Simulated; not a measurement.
Computed results, one entry a study.

```xyz
3
Lattice="3.848 0.000 0.000 -1.924 3.333 0.000 0.000 0.000 20.911" Properties=species:S:1:pos:R:3 subject="1T-CdCl2 monolayer in a perpendicular field" method="plane-wave DFT, PBE-D3(BJ), built-in PAW (and 3 further levels or steps)" program="unnamed code" settings_of_one_run="cutoff 420 eV, 12×12×1 k-mesh, smearing width 0.05 eV, 1 layers, stack 1T-CdCl2 monolayer" cost="11 runs, 4.8 min in all on 2 threads of Arm Neoverse V1, shared host (the runs of this entry)" notes="The program’s warnings: xc potential rough in thin density. Semilocal functionals give gaps that are too small, and excitons are not included. The field series itself is without spin-orbit coupling." gap_without_field="3.97 eV" ionisation_energy_upper_face="7.99 eV" electron_affinity_upper_face="4.02 eV" equivalent_conductor_thickness_atoms_held="4.00 Å"
Cl    1.924    1.111    9.000
Cd    0.000    0.000   10.455
Cl    0.000    2.222   11.911
```

[Logs are printed without paths, hosts, clocks, repeated set-up lines and the standing remarks that a program may print on its own settings, such as how far it seeks lower states.]

[Hosts, paths, dates, database ids (printed as entryN), source tags and the programs' standing remarks are cut or masked in the printed files.]

[Maps of the electrostatic potential energy from the program leave out the sawtooth potential of an applied field or a dipole correction, so their vacuum need not be flat; planar profiles and work functions include it.]
